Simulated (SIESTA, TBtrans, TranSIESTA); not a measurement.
# 5 layers of Rh in Fe(100), on the host's in-plane sites: electron transport, part 4 of 4

How much does the conductance of 5 layers of Rh in Fe(100), on the host's in-plane sites change when one lead's moments are turned? The current runs along the third cell vector; the first and last atoms are layers of the leads.

SIESTA 5.4.2, TranSIESTA 5.4.2 and TBtrans 5.4.2; PBE, numerical atomic orbitals (SZP), PseudoDojo norm-conserving files converted to PSML; Green functions with half-infinite leads (the session's first sound run).

So far, conductance (G₀): step 4 (T(E) at 0 V, case parallel) 0.709.

## 6. Self-consistent junction, 0 V, case antiparallel

This step: PBE, numerical atomic orbitals (SZP), PseudoDojo norm-conserving files converted to PSML; open system by non-equilibrium Green functions (TranSIESTA 5.4.2).

System of this step: 5 layers of Rh in Fe(100), on the host's in-plane sites, antiparallel. The cell holds 22 atoms: 17 Fe and 5 Rh. Cell: a = 2.830 Å, b = 2.830 Å, c = 32.824 Å, α = 90.0°, β = 90.0°, γ = 90.0°. Regions: left electrode layer, 6 atoms (6 Fe); scattering region, 10 atoms (5 Fe and 5 Rh); right electrode layer, 6 atoms (6 Fe). The structure's axis is c.

Changed here: antiparallel.

Contents of DEV.fdf:

```
SystemLabel DEV
NumberOfAtoms 22
NumberOfSpecies 2
%block ChemicalSpeciesLabel
  1 26 Fe
  2 45 Rh
%endblock ChemicalSpeciesLabel
LatticeConstant 1.0 Ang
%block LatticeVectors
  2.830000 0.000000 0.000000
  0.000000 2.830000 0.000000
  0.000000 0.000000 32.823665
%endblock LatticeVectors
AtomicCoordinatesFormat Ang
%block AtomicCoordinatesAndAtomicSpecies
  0.000000 0.000000 0.707500 1
  1.415000 1.415000 2.122500 1
  0.000000 0.000000 3.537500 1
  1.415000 1.415000 4.952500 1
  0.000000 0.000000 6.367500 1
  1.415000 1.415000 7.782500 1
  0.000000 0.000000 9.197500 1
  1.415000 1.415000 10.612500 1
  0.000000 0.000000 12.196866 2
  1.415000 1.415000 13.950599 2
  0.000000 0.000000 15.704332 2
  1.415000 1.415000 17.458065 2
  0.000000 0.000000 19.211798 2
  1.415000 1.415000 20.796165 1
  0.000000 0.000000 22.211165 1
  1.415000 1.415000 23.626165 1
  0.000000 0.000000 25.041165 1
  1.415000 1.415000 26.456165 1
  0.000000 0.000000 27.871165 1
  1.415000 1.415000 29.286165 1
  0.000000 0.000000 30.701165 1
  1.415000 1.415000 32.116165 1
%endblock AtomicCoordinatesAndAtomicSpecies
%block DM.InitSpin
  1 2.50
  2 2.50
  3 2.50
  4 2.50
  5 2.50
  6 2.50
  7 2.50
  8 2.50
  14 -2.50
  15 -2.50
  16 -2.50
  17 -2.50
  18 -2.50
  19 -2.50
  20 -2.50
  21 -2.50
  22 -2.50
%endblock DM.InitSpin
XC.Functional GGA
XC.Authors PBE
PAO.BasisSize SZP
PAO.EnergyShift 0.01 Ry
PAO.SplitNorm 0.15
Mesh.Cutoff 300 Ry
ElectronicTemperature 300 K
Spin polarized
MaxSCFIterations 200
SCF.MustConverge true
SCF.DM.Tolerance 0.002
SCF.H.Tolerance 0.03 eV
TS.SCF.DM.Tolerance 0.0001
TS.SCF.H.Tolerance 2.205e-04 Ry
SCF.Mixer.Method Pulay
SCF.Mixer.Weight 0.05
SCF.Mixer.History 10
WriteMullikenPop 1
%block kgrid.MonkhorstPack
  10 0 0 0.0
  0 10 0 0.0
  0 0 2 0.0
%endblock kgrid.MonkhorstPack
%block TS.Elecs
  Left
  Right
%endblock TS.Elecs
%block TS.Elec.Left
  HS ELEC.TSHS
  DM-init bulk
  chemical-potential Left
  semi-inf-direction -A3
  electrode-position 1
  bulk true
  Eta 0.0001 eV
  Out-of-core true
  tbt.Out-of-core false
%endblock TS.Elec.Left
%block TS.Elec.Right
  HS ELECR.TSHS
  DM-init bulk
  chemical-potential Right
  semi-inf-direction +A3
  electrode-position end -1
  bulk true
  Eta 0.0001 eV
  Out-of-core true
  tbt.Out-of-core false
%endblock TS.Elec.Right
%block TS.ChemPots
  Left
  Right
%endblock TS.ChemPots
%block TS.ChemPot.Left
  mu V/2
  contour.eq
    begin
      C-Left
      T-Left
    end
%endblock TS.ChemPot.Left
%block TS.Contour.C-Left
  part circle
  from -110.0 eV + V/2 to -10 kT + V/2
  points 40
  method g-legendre
%endblock TS.Contour.C-Left
%block TS.Contour.T-Left
  part tail
  from prev to inf
  points 10
  method g-fermi
%endblock TS.Contour.T-Left
%block TS.ChemPot.Right
  mu -V/2
  contour.eq
    begin
      C-Right
      T-Right
    end
%endblock TS.ChemPot.Right
%block TS.Contour.C-Right
  part circle
  from -110.0 eV - V/2 to -10 kT - V/2
  points 40
  method g-legendre
%endblock TS.Contour.C-Right
%block TS.Contour.T-Right
  part tail
  from prev to inf
  points 10
  method g-fermi
%endblock TS.Contour.T-Right
TS.Elecs.Neglect.Principal true
TS.Contours.Eq.Pole 2.5 eV
%block TS.Contours.nEq
  neq
%endblock TS.Contours.nEq
%block TS.Contour.nEq.neq
  part line
  from -|V|/2 - 5 kT to |V|/2 + 5 kT
  delta 0.02 eV
  method mid-rule
%endblock TS.Contour.nEq.neq
Diag.ParallelOverK true
SaveElectrostaticPotential true
DM.UseSaveDM true
SolutionMethod transiesta
TS.Voltage 0 eV
TS.SCF.dQ.Converge false
TS.Contours.nEq.Eta 0.005 eV
```

Started as:

```sh
$ OMP_NUM_THREADS=1 mpirun -n 4 siesta DEV.fdf > antiparallel.scf0.out
```

The program printed:

```text
[...]
initatomlists: Number of atoms, orbitals, and projectors:     22   286   396
siesta: k-grid: Number of k-points = 116
ts: Voltage                                         =    0.0000 Volts
Attempting to read DM, EDM from TSDE file... Failed...
Attempting to read DM from file... Failed...
InitMesh: MESH = 30 x 30 x 360 = 324000
[...]
iscf     Eharris(eV)        E_KS(eV)     FreeEng(eV)     dDmax    Ef(eV) dHmax(eV)
[...]
ts-scf:  188   -90522.957261   -90522.955732   -90522.955732  0.000481 -3.913888  0.003596
[...]
ts-scf:  190   -90522.956021   -90522.955858   -90522.955858  0.000500 -3.913888  0.003037
ts-q:   164.653    95.568     0.414    95.568     0.389  0.239E-01 -0.224E+01
ts-scf:  191   -90522.955500   -90522.955678   -90522.955678  0.000080 -3.913888  0.002564
[...]
SCF Convergence by DM+H criterion
max |DM_out - DM_in|         :     0.0000795149
max |H_out - H_in|      (eV) :     0.0025641724
     Q(TS) - Q(dev)          :     0.0238556632
SCF cycle converged after 191 iterations
Total charge                  [Q]  :    177.39237    179.63148    357.02386
Excess charge                [dQ]  :  2.38557E-02
siesta:         Total =  -73908.346062
siesta:         Fermi =      -3.913888
Job completed
```

It took 40 min on 4 MPI ranks of Arm Neoverse V1, shared host; peak memory 1 GiB.

Numbers from this step:

```
orbitals                         : 286
excess charge of the open region : 0.0239 e
```

Mulliken moment by atom:

```csv
atom,Mulliken moment (μB)
Fe1,2.14
Fe2,2.14
Fe3,2.14
Fe4,2.14
Fe5,2.17
Fe6,2.22
Fe7,2.54
Fe8,2.90
Rh9,0.35
Rh10,-0.14
Rh11,0.00
Rh12,0.14
Rh13,-0.34
Fe14,-2.89
Fe15,-2.36
Fe16,-2.42
Fe17,-2.23
Fe18,-2.17
Fe19,-2.14
Fe20,-2.14
Fe21,-2.14
Fe22,-2.14
```

The open region is not held to a fixed charge; it ends 0.024 electron over neutrality, which is small. The largest force on an atom between the electrode layers and over 3 Å from them is 1.0 eV/Å, so this geometry lies well off its minimum at this level.

## 7. Transmission at zero bias, case antiparallel

This step: PBE, numerical atomic orbitals (SZP), PseudoDojo norm-conserving files converted to PSML; open system by non-equilibrium Green functions (TBtrans 5.4.2).

Contents of TBT.fdf:

```
TS.Voltage 0 eV
%block TBT.k
  18 0 0 0.0
  0 18 0 0.0
  0 0 1 0.0
%endblock TBT.k
%block TBT.Contour.line
  from -1.02 eV to 1.02 eV
  delta 0.04 eV
  method mid-rule
%endblock TBT.Contour.line
TBT.T.Bulk true
TBT.DOS.Gf true
TBT.T.Eig 0
TBT.Elecs.Eta 0.0001 eV
%include DEV.fdf
```

Started as:

```sh
$ OMP_NUM_THREADS=1 mpirun -n 4 tbtrans TBT.fdf > antiparallel.tbt0.out
```

The program printed:

```text
[set-up: chosen lines alone; mixer, timer, moment and ruler lines and repeats of a warning are left out throughout]
                           *  WELCOME TO TBtrans  *
reinit: Reading from file TBT.fdf
reinit: System Label: DEV
tbt: Number of transport k-points = 164
tbt: Electronic temperature (reference)             =  300.0000 K
tbt: No applied bias
tbt:           >> Electrodes <<
tbt: >> Left
tbt:   Chemical shift                               =    0.000000 eV
tbt:   Electronic temperature                       =  300.000000 K
[...]
Left principal cell is perfect!
 Right principal cell is perfect!
Region (10): [A]-device
  [ 7 -- 16 ]
  [ 1 -- 6 ]
  [ 7 -- 10 ]
  [ 17 -- 22 ]
  [ 13 -- 16 ]
Region (4): [TRI] device region
tbt: [memory] sum of electrode and sparse: 6.784 MB
tbt: Estimated file size of DEV.TBT_UP.nc: 9.231 MB
[...]
Currents (ensure entire Fermi function window):
Left -> Right, V [V] / I [A]:  0.00000     V /  0.00000     A
Left -> Right, V [V] / P [W]:  0.00000     V /  0.00000     W
[...]
tbt: Estimated file size of DEV.TBT_DN.nc: 9.231 MB
[...]
Currents (ensure entire Fermi function window):
Left -> Right, V [V] / I [A]:  0.00000     V /  0.00000     A
Left -> Right, V [V] / P [W]:  0.00000     V /  0.00000     W
```

Wall time 3.9 min (4 MPI ranks); peak memory 0.27 GiB.

Numbers from this step:

```yaml
transmission_of_spin_up: 0.2504
transmission_of_spin_down: 0.2434
conductance: 0.2523 G₀
conductance_per_area: 2.44e14 S/m²
thermopower: 19.88 μV/K
```

Each spin. The transmission by energy, zero at the Fermi level:

```csv
energy (eV),up,down
-1.000,0.410,0.428
-0.920,0.521,0.503
-0.880,0.519,0.523
-0.800,0.565,0.558
-0.760,0.606,0.602
-0.720,0.573,0.566
-0.640,0.516,0.525
-0.600,0.538,0.530
-0.520,0.575,0.579
-0.480,0.578,0.578
-0.440,0.515,0.531
-0.360,0.405,0.413
-0.320,0.397,0.400
-0.240,0.393,0.396
-0.160,0.357,0.348
-0.120,0.333,0.327
-0.040,0.291,0.286
0.000,0.250,0.243
0.040,0.228,0.222
0.120,0.187,0.185
0.160,0.180,0.180
0.240,0.146,0.150
0.320,0.161,0.163
0.360,0.159,0.163
0.440,0.172,0.175
0.520,0.173,0.174
0.600,0.165,0.170
0.640,0.223,0.224
0.720,0.213,0.218
0.800,0.265,0.244
0.880,0.343,0.349
0.920,0.372,0.383
1.000,0.445,0.447
```

The conductance is 0.252 G0, 0.36 times that of the case parallel. By hand: Mott's formula S = −(π²k²T/3e) d ln T/dE has the factor 7.33 µV/K × eV at 300 K; T(−0.05 eV) = 0.5862 and T(+0.05 eV) = 0.4349 give a slope of -2.98 per eV and S ≈ 21.9 µV/K, against 19.9 from the full integral. Per area that is a resistance of 0.00410 Ω µm².

## 8. Magnetoresistance

This step: magnetoresistance from the two alignments (SIESTA post-processed).

The two alignments give the magnetoresistance, (G parallel − G antiparallel) / G antiparallel.

Numbers from this step:

* conductance, parallel: 0.7091 G₀
* conductance, antiparallel: 0.2523 G₀
* magnetoresistance: 181.1 %

## 9. Outcome

- conductance, parallel: 0.709 G₀
- conductance, antiparallel: 0.252 G₀
- magnetoresistance: 181 %

**Reading.** Turning one lead's moments takes the conductance from 0.709 to 0.252 G0, a magnetoresistance of (0.7091 − 0.2523) / 0.2523 = 181 %. In the case parallel the junction passes 52 % of what the lead's channels allow. Its spin polarisation (up − down)/(up + down) at the Fermi level is 69 %, and it runs from 60 to 69 % within 0.08 eV. The geometry stands as built, unrelaxed; at zero bias the first case bears forces up to 1.0 eV/Å on atoms away from the electrode layers. The transverse mesh and the energy step were not refined, so the conductance is not shown to be converged. TranSIESTA warns that the electrodes have fewer than the 20 k-points along the current that it recommends. The film keeps the host's in-plane lattice and layer stacking, a strained phase that need not be stable. On a (100) face fcc and bcc stackings are joined by the ratio c/a, 1 for bcc and 1.41 for fcc; the thickest film has 1.24. Moments are collinear throughout. Of the session's 8 records, 1 is not shown: repeated electrode runs and relaxations, cycles of the same form as earlier ones, some side tests of settings, or summaries that rest on unsound runs.

[Logs are printed without paths, hosts, clocks, repeated set-up lines and the standing remarks that a program may print on its own settings, such as how far it seeks lower states.]

[Hosts, paths, dates, database ids (printed as entryN), source tags and the programs' standing remarks are cut or masked in the printed files.]

[The hand estimate by Mott's formula is printed only where it lies within 25 % of the full integral.]
